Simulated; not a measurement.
## F on Fe(110): change of the work function

Wanted: Δφ(θ) for F/Fe(110), starting from the longbridge site.

Main program and level: unnamed code; plane-wave DFT, PBE, built-in PAW, in the first sound run; inputs show where later runs differ.

Report form: the programs' logs are mostly left out.

**1. The structure**

The cell holds 4 atoms: 4 Fe. Its edges and angles: a = 2.485 Å, b = 2.485 Å, c = 24.088 Å, α = 90.0°, β = 90.0°, γ = 70.5°. Vacuum lies along c.

**2. The clean slab**

The bare slab comes first, as the zero from which every change is counted. The two lowest layers are held at bulk places and the upper ones relax. The dipole correction removes the false field that a one-sided slab makes across the periodic vacuum, so each face gets a flat vacuum level of its own.

Contents of input.yaml:

```yaml
crystal:
  lattice:
    - [2.029396462, -1.435, 0.0]
    - [2.029396462, 1.435, 0.0]
    - [0.0, 0.0, 24.088189386]
  atoms:
    - { symbol: Fe, position: [0.0, 0.0, 0.3736270857], spin: 2.5 }
    - { symbol: Fe, position: [0.5, 0.5, 0.4578756952], spin: 2.5 }
    - { symbol: Fe, position: [0.0, 0.0, 0.5421243048], spin: 2.5 }
    - { symbol: Fe, position: [0.5, 0.5, 0.6263729143], spin: 2.5 }
magnetization:
  spin_polarized: true
kpoints:
  mp_grid: { grid: [13, 13, 1] }
hamiltonian:
  xc: pbe
scf:
  occupations: { method: fermi_dirac, width: 0.1 }
  convergence: { dr2_threshold: 1.0e-08 }
efield:
  axis: 3
  dipole_correction: true
  ramp_position: 0.97
  ramp_width: 0.06
relax:
  f_tol: 0.02
  max_steps: 60
  constraints: [{ sites: [0, 1] }]
output:
  write_potential: true
  write_density: true
  volumetric_format: npy
```

Started as:

```sh
$ dft run input.yaml --threads 4 --pin off --max-ram 12288MiB --backend cpu --events-out ev --progress --plain --runs-dir out
```

Run time: 61 s. Hardware: 4 threads of Arm Neoverse V2, shared host; peak memory 0.74 GiB; 4 min of CPU time.

Relaxation path:

```
step  energy less that of the first step (eV)  largest force component (eV/Å)
   1                                   0.0000                          0.2690
   2                                  -0.0067                          0.1550
   3                                  -0.0098                          0.0064
```

The run keeps the 4 symmetry operations that it works with, so distortions that break them were not tested.

The atoms that moved most (Å):

```csv
atom,dx,dy,dz,length
Fe4,0.000,0.000,-0.086,0.086
Fe3,0.000,0.000,-0.024,0.024
```

The relaxed structure:

```cif
data_structure
_symmetry_space_group_name_H-M 'P 1'
_symmetry_Int_Tables_number 1
_cell_length_a 2.4855
_cell_length_b 2.4855
_cell_length_c 24.0882
_cell_angle_alpha 90.000
_cell_angle_beta 90.000
_cell_angle_gamma 70.529
_cell_volume 140.30
loop_
_atom_site_label
_atom_site_type_symbol
_atom_site_fract_x
_atom_site_fract_y
_atom_site_fract_z
_atom_site_occupancy
Fe1 Fe 0.00000 0.00000 0.37363 1
Fe2 Fe 0.50000 0.50000 0.45788 1
Fe3 Fe 0.00000 0.00000 0.54115 1
Fe4 Fe 0.50000 0.50000 0.62280 1
```

Numbers from this step:

```yaml
energy_at_zero_smearing: -17920.1133 eV
total_moment: 10.03 μB
site_moments: 2.656, 2.397, 2.356, 2.609 μB
work_function_upper_face: 4.728 eV
work_function_lower_face: 4.750 eV
dipole_along_the_normal: 6.90e-4 e·Å
step_between_the_vacuum_levels: -0.02144 eV
```

Running mean over 2.029 Å of the planar mean; the ramp of the sawtooth is left out. The electron's electrostatic potential energy less the Fermi level by z:

z (Å), electron's electrostatic potential energy less the Fermi level (eV) and a bar from the least value:
```
        3        4.7 ##############################
        4        4.7 ##############################
        5        4.7 ##############################
        6        4.7 ##############################
        7        3.9 ############################
        8       -3.2 ##############
        9       -9.4 #
       10       -9.5 #
       11       -9.5 #
       12       -9.7 #
       13       -9.6 #
       14      -10.1 
       15       -9.5 #
       16       -3.2 ##############
       17        3.9 ############################
       18        4.7 ##############################
       19        4.7 ##############################
       20        4.7 ##############################
       21        4.7 ##############################
```

Site moment by atom:

```
atom  site moment (μB)
 Fe1              2.66
 Fe2              2.40
 Fe3              2.36
 Fe4              2.61
```

The relaxation took 3 steps and lowered the energy by 0.0098 eV; the largest force on the free atoms ends at 0.0064 eV/Å.

The work function of the upper face is 4.73 eV.

**3. The covered slab, k-mesh 7×7×1, coverage 0.25 ML**

System of this step: Fe16F (F/Fe(110)). The cell holds 17 atoms: 16 Fe and 1 F. Cell: a = 4.971 Å, b = 4.971 Å, c = 25.232 Å, α = 90.0°, β = 90.0°, γ = 70.5°. Vacuum lies along c.

The clean slab as it ended is repeated in the plane and the adsorbate is set on one face; the cell's size fixes the coverage, and the k-mesh shrinks with it to keep the sampling density about even. Adsorbate and upper layers relax, since the dipole depends on the height.

Contents of input.yaml:

```yaml
crystal:
  lattice:
    - [4.058792924, -2.87, 0.0]
    - [4.058792924, 2.87, 0.0]
    - [0.0, 0.0, 25.2321103547]
  atoms:
    - { symbol: Fe, position: [0.0, 0.0, 0.3566883576], spin: 2.66 }
    - { symbol: Fe, position: [0.25, 0.25, 0.4371174787], spin: 2.4 }
    - { symbol: Fe, position: [0.0, 0.0, 0.5166129944], spin: 2.36 }
    - { symbol: Fe, position: [0.25, 0.25, 0.5945646363], spin: 2.61 }
    - { symbol: Fe, position: [0.0, 0.5, 0.3566883576], spin: 2.66 }
    - { symbol: Fe, position: [0.25, 0.75, 0.4371174787], spin: 2.4 }
    - { symbol: Fe, position: [0.0, 0.5, 0.5166129944], spin: 2.36 }
    - { symbol: Fe, position: [0.25, 0.75, 0.5945646363], spin: 2.61 }
    - { symbol: Fe, position: [0.5, 0.0, 0.3566883576], spin: 2.66 }
    - { symbol: Fe, position: [0.75, 0.25, 0.4371174787], spin: 2.4 }
    - { symbol: Fe, position: [0.5, 0.0, 0.5166129944], spin: 2.36 }
    - { symbol: Fe, position: [0.75, 0.25, 0.5945646363], spin: 2.61 }
    - { symbol: Fe, position: [0.5, 0.5, 0.3566883576], spin: 2.66 }
    - { symbol: Fe, position: [0.75, 0.75, 0.4371174787], spin: 2.4 }
    - { symbol: Fe, position: [0.5, 0.5, 0.5166129944], spin: 2.36 }
    - { symbol: Fe, position: [0.75, 0.75, 0.5945646363], spin: 2.61 }
    - { symbol: F, position: [0.0, 0.0, 0.6433116424] }
magnetization:
  spin_polarized: true
kpoints:
  mp_grid: { grid: [7, 7, 1] }
hamiltonian:
  xc: pbe
scf:
  occupations: { method: fermi_dirac, width: 0.1 }
  convergence: { dr2_threshold: 1.0e-08 }
efield:
  axis: 3
  dipole_correction: true
  ramp_position: 0.97
  ramp_width: 0.06
relax:
  f_tol: 0.02
  max_steps: 60
  constraints: [{ sites: [0, 1, 4, 5, 8, 9, 12, 13] }]
output:
  bader: true
  dos: { projected: true, e_range: [-8, 4] }
  write_potential: true
  write_density: true
  volumetric_format: npy
  elf: true
```

The job ended after 15 min (4 threads; peak memory 4.3 GiB; 59 min of CPU time).

Step by step:

```
step  energy less that of the first step (eV)  largest force component (eV/Å)
   1                                   0.0000                          2.1218
   2                                  -0.1522                          1.2925
   3                                  -0.2558                          0.1831
   4                                  -0.2555                          0.1206
   5                                  -0.2585                          0.0103
```

Relaxation step 4 was tried and not accepted.

Forces are held to the 4 operations that the run works with; a distortion that breaks them can't arise in this run.

The atoms that moved most (Å):

```
atom      dx      dy      dz  length
 F17   0.000   0.000   0.177   0.177
Fe12   0.000   0.064   0.038   0.075
 Fe8   0.000  -0.064   0.038   0.075
 Fe4   0.020   0.000  -0.021   0.029
Fe16  -0.020   0.000  -0.021   0.029
Fe11   0.000   0.000  -0.008   0.008
 Fe7   0.000   0.000  -0.008   0.008
 Fe3   0.000   0.000   0.006   0.006
```

The relaxed structure:

```xyz
17
Lattice="4.0588 -2.8700 0.0000 4.0588 2.8700 0.0000 0.0000 0.0000 25.2321" Properties=species:S:1:pos:R:3
Fe    0.0000    0.0000    9.0000
Fe    2.0294    0.0000   11.0294
Fe    0.0000    0.0000   13.0412
Fe    2.0494    0.0000   14.9811
Fe    2.0294    1.4350    9.0000
Fe    4.0588    1.4350   11.0294
Fe    2.0294    1.4350   13.0276
Fe    4.0588    1.3711   15.0406
Fe    2.0294   -1.4350    9.0000
Fe    4.0588   -1.4350   11.0294
Fe    2.0294   -1.4350   13.0276
Fe    4.0588   -1.3711   15.0406
Fe    4.0588    0.0000    9.0000
Fe    6.0882    0.0000   11.0294
Fe    4.0588    0.0000   13.0362
Fe    6.0682    0.0000   14.9811
F     0.0000    0.0000   16.4093
```

This step gave:

| Quantity | Value |
| --- | --- |
| energy at zero smearing | -72489.7237 eV |
| total moment | 40.34 μB |
| work function, upper face | 5.027 eV |
| work function, lower face | 4.738 eV |
| dipole along the normal | -0.03715 e·Å |
| step between the vacuum levels | 0.2885 eV |

Running mean over 2.029 Å of the planar mean; the ramp of the sawtooth is left out. Table of electron's electrostatic potential energy less the Fermi level by z:

```csv
z (Å),electron's electrostatic potential energy less the Fermi level (eV)
4,4.74
5,4.73
6,4.67
7,3.90
8,-3.19
9,-9.41
10,-9.47
11,-9.48
12,-9.70
13,-9.55
14,-10.1
15,-9.84
16,-4.64
17,2.91
18,4.88
19,5.02
20,5.03
21,5.03
22,5.03
```

The density of states has structure finer than the step of the table below, so its rows give means over 0.25 eV, whole bins alone (the curve runs from -8 to 1.98 eV). Peaks (eV: height): total -3.280: 42.6, -1.410: 50.6, -1.170: 70.4, -1.080: 60.8, -0.810: 45.2, 1.650: 39.5, 1.950: 57.5; up -4.060: 20.1, -3.370: 33.5, -3.280: 37.9, -3.070: 31.4, -2.620: 24.0, -1.170: 46.1, -0.960: 37.7; down -1.410: 24.4, -1.140: 25.1, -0.810: 22.8, -0.420: 19.9, 1.650: 37.2, 1.710: 36.4, 1.950: 55.0.

Density of states against energy, zero at the Fermi level; means over each step; values in states/eV a cell:

| energy (eV) | total | up | down |
| --- | --- | --- | --- |
| -7.75 | 0.784 | 0.493 | 0.291 |
| -7.50 | 1.02 | 0.555 | 0.468 |
| -7.25 | 1.16 | 0.635 | 0.523 |
| -7.00 | 2.15 | 1.59 | 0.567 |
| -6.75 | 4.70 | 3.69 | 1.01 |
| -6.50 | 6.81 | 4.60 | 2.21 |
| -6.25 | 9.18 | 3.75 | 5.43 |
| -6.00 | 4.60 | 1.31 | 3.29 |
| -5.75 | 4.12 | 1.85 | 2.26 |
| -5.50 | 3.13 | 1.34 | 1.79 |
| -5.25 | 2.79 | 1.47 | 1.32 |
| -5.00 | 4.16 | 3.11 | 1.06 |
| -4.75 | 5.94 | 4.52 | 1.42 |
| -4.50 | 11.3 | 9.67 | 1.67 |
| -4.25 | 12.3 | 10.1 | 2.18 |
| -4.00 | 17.4 | 15.6 | 1.85 |
| -3.75 | 14.9 | 12.0 | 2.89 |
| -3.50 | 12.9 | 9.00 | 3.87 |
| -3.25 | 28.6 | 24.3 | 4.34 |
| -3.00 | 26.7 | 21.3 | 5.47 |
| -2.75 | 24.4 | 18.7 | 5.71 |
| -2.50 | 29.9 | 20.9 | 9.01 |
| -2.25 | 22.7 | 14.5 | 8.26 |
| -2.00 | 17.6 | 10.1 | 7.48 |
| -1.75 | 22.5 | 15.9 | 6.61 |
| -1.50 | 39.2 | 25.2 | 14.0 |
| -1.25 | 52.4 | 34.6 | 17.7 |
| -1.00 | 48.4 | 31.3 | 17.1 |
| -0.75 | 34.9 | 16.2 | 18.7 |
| -0.50 | 27.1 | 11.5 | 15.6 |
| -0.25 | 29.0 | 14.9 | 14.1 |
| 0.00 | 14.0 | 6.50 | 7.52 |
| 0.25 | 10.3 | 2.73 | 7.62 |
| 0.50 | 10.8 | 3.14 | 7.67 |
| 0.75 | 12.4 | 2.26 | 10.1 |
| 1.00 | 17.6 | 2.75 | 14.8 |
| 1.25 | 22.1 | 2.74 | 19.4 |
| 1.50 | 27.8 | 3.10 | 24.8 |
| 1.75 | 30.2 | 2.35 | 27.9 |

Projected DOS per atom over height of the atomic layer and energy from the Fermi level. Layers: Fe4 Fe4 Fe4 Fe4 F from below.

Values in states/eV, 22 rows by 5 columns, each cell a mean:
```
1.89 1.83 1.83 1.96 0.15
1.36 1.28 1.31 1.64 0.14
1.02 0.72 0.68 1.02 0.10
0.72 0.45 0.45 0.69 0.08
1.28 1.04 1.05 0.93 0.09
1.90 1.69 1.66 1.62 0.10
2.74 3.34 3.20 2.43 0.18
2.63 2.47 2.52 2.90 0.25
1.48 0.89 0.92 1.49 0.13
1.88 1.31 1.33 1.54 0.12
1.62 1.51 1.50 1.54 0.14
1.45 1.69 1.68 1.51 0.14
0.81 0.83 0.82 0.91 0.21
0.78 1.00 1.00 0.77 0.20
0.38 0.69 0.74 0.42 0.16
0.20 0.25 0.27 0.16 0.21
0.15 0.17 0.21 0.09 0.54
0.11 0.15 0.15 0.14 2.55
0.07 0.15 0.10 0.36 5.71
0.05 0.11 0.11 0.18 1.58
0.02 0.07 0.10 0.05 0.14
0.01 0.05 0.07 0.03 0.04
```
Columns: height of the atomic layer (Å) from 9 to 16.4 (not evenly spaced); rows upwards: energy from the Fermi level (eV) from -7.96 to 1.95.

Projected DOS per atom, spin up over height of the atomic layer and energy from the Fermi level. Layers: Fe4 Fe4 Fe4 Fe4 F from below.

Ten even steps from '0' (0.01 states/eV) to '9' (3.13 states/eV), each cell a mean:
```
00000
00000
00000
00000
12210
12210
47640
64460
31130
42230
43330
44440
21120
22220
01110
00000
00000
00001
00009
00004
00000
00000
```
Columns: height of the atomic layer (Å) from 9 to 16.4 (not evenly spaced); rows upwards: energy from the Fermi level (eV) from -7.96 to 1.95.

Projected DOS per atom, spin down over height of the atomic layer and energy from the Fermi level. Layers: Fe4 Fe4 Fe4 Fe4 F from below.

Ten even steps from '0' (0.01 states/eV) to '9' (2.58 states/eV), each cell a mean:
```
66670
44450
32230
21120
31120
52240
44340
24430
11110
12210
11110
01100
00000
00000
00000
00000
00001
00008
00009
00000
00000
00000
```
Columns: height of the atomic layer (Å) from 9 to 16.4 (not evenly spaced); rows upwards: energy from the Fermi level (eV) from -7.96 to 1.95.

Site moment by atom:

```csv
atom,site moment (μB)
Fe1,2.66
Fe2,2.40
Fe3,2.47
Fe4,2.71
Fe5,2.65
Fe6,2.40
Fe7,2.36
Fe8,2.52
Fe9,2.65
Fe10,2.40
Fe11,2.36
Fe12,2.52
Fe13,2.66
Fe14,2.40
Fe15,2.20
Fe16,2.71
F17,0.11
```

Spin density in the ca plane at fractional y = 0.000, with atoms of Fe and F within 0.2 Å of it.

Ten even steps from '0' (0.0 e/Å³) to '9' (5.3 e/Å³), each cell a mean:
```
00146200000000452000000000000000000000000000
00000000000000000000000000000000000000000000
00000000000000000000000000000000000000000000
00000000000000000000000000000000000000000000
00001000000000000000000000000000000000000000
00146200000000452000000000000000000000000000
00169300000001582000000000000000000000000000
00022100000000221000000000000000000000000000
00000000000000000000000000000000000000000000
00000000000000000000000000000000000000000000
00000000000000000000000000000000000000000000
00022100000000121000000000000000000000000000
00169300000001693000000000000000000000000000
```
Columns run along c (16.0 Å, from fractional 0.31 to 0.94 of the cell), rows up along a (5.0 Å). Atoms in or near the plane, at fractional coordinates: Fe at (0.36, 0.00), Fe at (0.52, 0.00), Fe at (0.36, 0.50), Fe at (0.52, 0.50), F at (0.65, 0.00).

ELF in the ca plane at fractional y = 0.000, with atoms of Fe and F within 0.2 Å of it. It is the smooth field of the valence electrons, not physical close to the nuclei.

Ten even steps from '0' (0.00) to '9' (0.84), each cell a mean:
```
11478523433423786233226889852000000000000000
11234223333332342233213798631000000000000000
23322234333443222343221243210000000000000000
23222234333443222343322100000000000000000000
11244223333332342233333210000000000000000000
11478523433323785234344421000000000000000000
11489623433324896234444431000000000000000000
11356423333322564233334320000000000000000000
22222234333432222243332100000000000000000000
33332344333443223443221111100000000000000000
22222234333332222243212576420000000000000000
11356423333422564233215999841000000000000000
11589623433424897333227869952000000000000000
```
Columns run along c (16.0 Å, from fractional 0.31 to 0.94 of the cell), rows up along a (5.0 Å). Atoms in or near the plane, at fractional coordinates: Fe at (0.36, 0.00), Fe at (0.52, 0.00), Fe at (0.36, 0.50), Fe at (0.52, 0.50), F at (0.65, 0.00).

Electrostatic potential energy in the ca plane at fractional y = 0.000, with atoms of Fe and F within 0.2 Å of it. With pseudopotentials it is smooth inside the atoms' cores, unlike the true potential.

Ten even steps from '0' (-49 eV) to '9' (8 eV), each cell a mean:
```
97300168999983001689997313899999999999999999
98743589989987435899889868999999999999999999
99888899988998888999889999999999999999999999
99888899988998888999889999999999999999999999
98643589989986435899899999999999999999999999
97300168999983001689999999999999999999999999
97200068999983001589999999999999999999999999
98511379999985113799999999999999999999999999
99866789988998667899889999999999999999999999
99988899988999888998889999999999999999999999
99866789988998667899889999999999999999999999
98511379999985113799998535999999999999999999
97200058999983000589997102899999999999999999
```
Columns run along c (16.0 Å, from fractional 0.31 to 0.94 of the cell; values clipped at the 3rd and 97th percentile), rows up along a (5.0 Å). Atoms in or near the plane, at fractional coordinates: Fe at (0.36, 0.00), Fe at (0.52, 0.00), Fe at (0.36, 0.50), Fe at (0.52, 0.50), F at (0.65, 0.00).

The relaxation took 5 steps and lowered the energy by 0.26 eV; the largest force on the free atoms ends at 0.010 eV/Å.

By hand: a sheet of dipoles makes a step −p/(ε₀A) in the electron's potential. With e/ε₀ = 180.95 V·Å, p = -0.03715 e·Å and A = 23.30 Å², that is −180.95 × (-0.03715) / 23.30 = +0.289 eV, and the two vacuum levels of the run differ by +0.289 eV.

The covered face has 5.03 eV, +0.30 eV against the clean one; the bare back face has moved by -0.01 eV, a measure of how thin the slab is.

(Part 1 of 3 ends here.)

[Logs are printed without paths, hosts, clocks, repeated set-up lines and the standing remarks that a program may print on its own settings, such as how far it seeks lower states.]

[Hosts, paths, dates, database ids (printed as entryN), source tags and the programs' standing remarks are cut or masked in the printed files.]

[Maps of the electrostatic potential energy from the program leave out the sawtooth potential of an applied field or a dipole correction, so their vacuum need not be flat; planar profiles and work functions include it.]
